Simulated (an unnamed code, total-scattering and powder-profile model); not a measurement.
**One structure, several PDFs: Ba6Mo**

Space group Fm-3m (no. 225), a = 11.0814 Å.

| site | atom | x | y | z |
| --- | --- | --- | --- | --- |
| 24d | Ba | 0 | 3/4 | 3/4 |
| 4a | Mo | 0 | 0 | 0 |

The structure is made up (other elements in a known structure type) and was relaxed with DFT (PBE) in that symmetry; it need not be stable.

Simulated PDF in the usual small-box form: Gaussian pair peaks weighted by bi bj/⟨b⟩² (atomic numbers for X-rays), the baseline −4πρ₀r, resolution damping and a Fourier cut at Qmax. Base settings: X-ray weights (bi = Z), Uiso Ba 0.009, Mo 0.0125 Å², Qmax 20 Å⁻¹, Qdamp 0.02 Å⁻¹, Qbroad 0 Å⁻¹, δ₂ 1 Å², r up to 10.0 Å.

Maxima of clear prominence from the shortest distance on (24 at most), r in Å (G in Å⁻²): 3.92 (6.7), 5.54 (1.6), 6.79 (6.9), 7.83 (2.5), 8.76 (4.4), 9.60 (-0.2).

Change: Qmax to 16.

Maxima: 3.92 (6.5), 5.54 (1.6), 6.79 (6.7), 7.84 (2.4), 8.76 (4.3), 9.59 (-0.2). Against the base, the maximum nearest 3.92 Å goes from 6.7 to 6.5 Å⁻² (shells may merge or split there), the r.m.s. of G beyond 7.0 Å goes from 1.79 to 1.79 and the largest change of G is +0.2 Å⁻², at 7.3 Å. Qmax sets the resolution: a lower cut widens all peaks alike and adds ripples of period 2π/Qmax.

Change: Qmax removed.

Maxima: 3.92 (6.7), 5.54 (1.6), 6.79 (7.0), 7.83 (2.5), 8.76 (4.4), 9.59 (-0.2). Against the base, the maximum nearest 3.92 Å goes from 6.7 to 6.7 Å⁻² (shells may merge or split there), the r.m.s. of G beyond 7.0 Å goes from 1.79 to 1.79 and the largest change of G is -0.1 Å⁻², at 3.8 Å. Qmax sets the resolution: a lower cut widens all peaks alike and adds ripples of period 2π/Qmax.

Change: the radiation to neutrons.

Maxima: 3.92 (6.8), 5.54 (1.1), 6.79 (7.1), 7.83 (2.4), 8.76 (4.5), 9.60 (-0.5). Against the base, the maximum nearest 3.92 Å goes from 6.7 to 6.8 Å⁻² (shells may merge or split there), the r.m.s. of G beyond 7.0 Å goes from 1.79 to 1.81 and the largest change of G is -0.4 Å⁻², at 5.5 Å. Distances stay, weights change with bi bj.

Change: Qdamp to 0.08.

Maxima: 3.92 (6.4), 5.54 (1.4), 6.79 (6.0), 7.83 (2.1), 8.76 (3.5), 9.60 (-0.2). Against the base, the maximum nearest 3.92 Å goes from 6.7 to 6.4 Å⁻² (shells may merge or split there), the r.m.s. of G beyond 7.0 Å goes from 1.79 to 1.43 and the largest change of G is -0.9 Å⁻², at 8.8 Å. Qdamp scales G by exp(−(Qdamp r)²/2), so it lowers the near peaks least.

Change: δ₂ to 4.

Maxima: 3.92 (7.6), 5.54 (1.7), 6.79 (7.2), 7.83 (2.6), 8.76 (4.5), 9.60 (-0.2). Against the base, the maximum nearest 3.92 Å goes from 6.7 to 7.6 Å⁻² (shells may merge or split there), the r.m.s. of G beyond 7.0 Å goes from 1.79 to 1.82 and the largest change of G is +0.9 Å⁻², at 3.9 Å. δ₂ narrows mostly the nearest peaks, as correlated motion does.

Measured cost of a run of the study that this comes from (unnamed code, cell relaxation, PBE, Ba6Mo, 7 atoms, k-mesh 4×4×4, cutoff 420 eV): 12 s on 4 threads of AMD EPYC 7B13 (Zen 3), shared host.

[A formula made up here can match a known compound.]
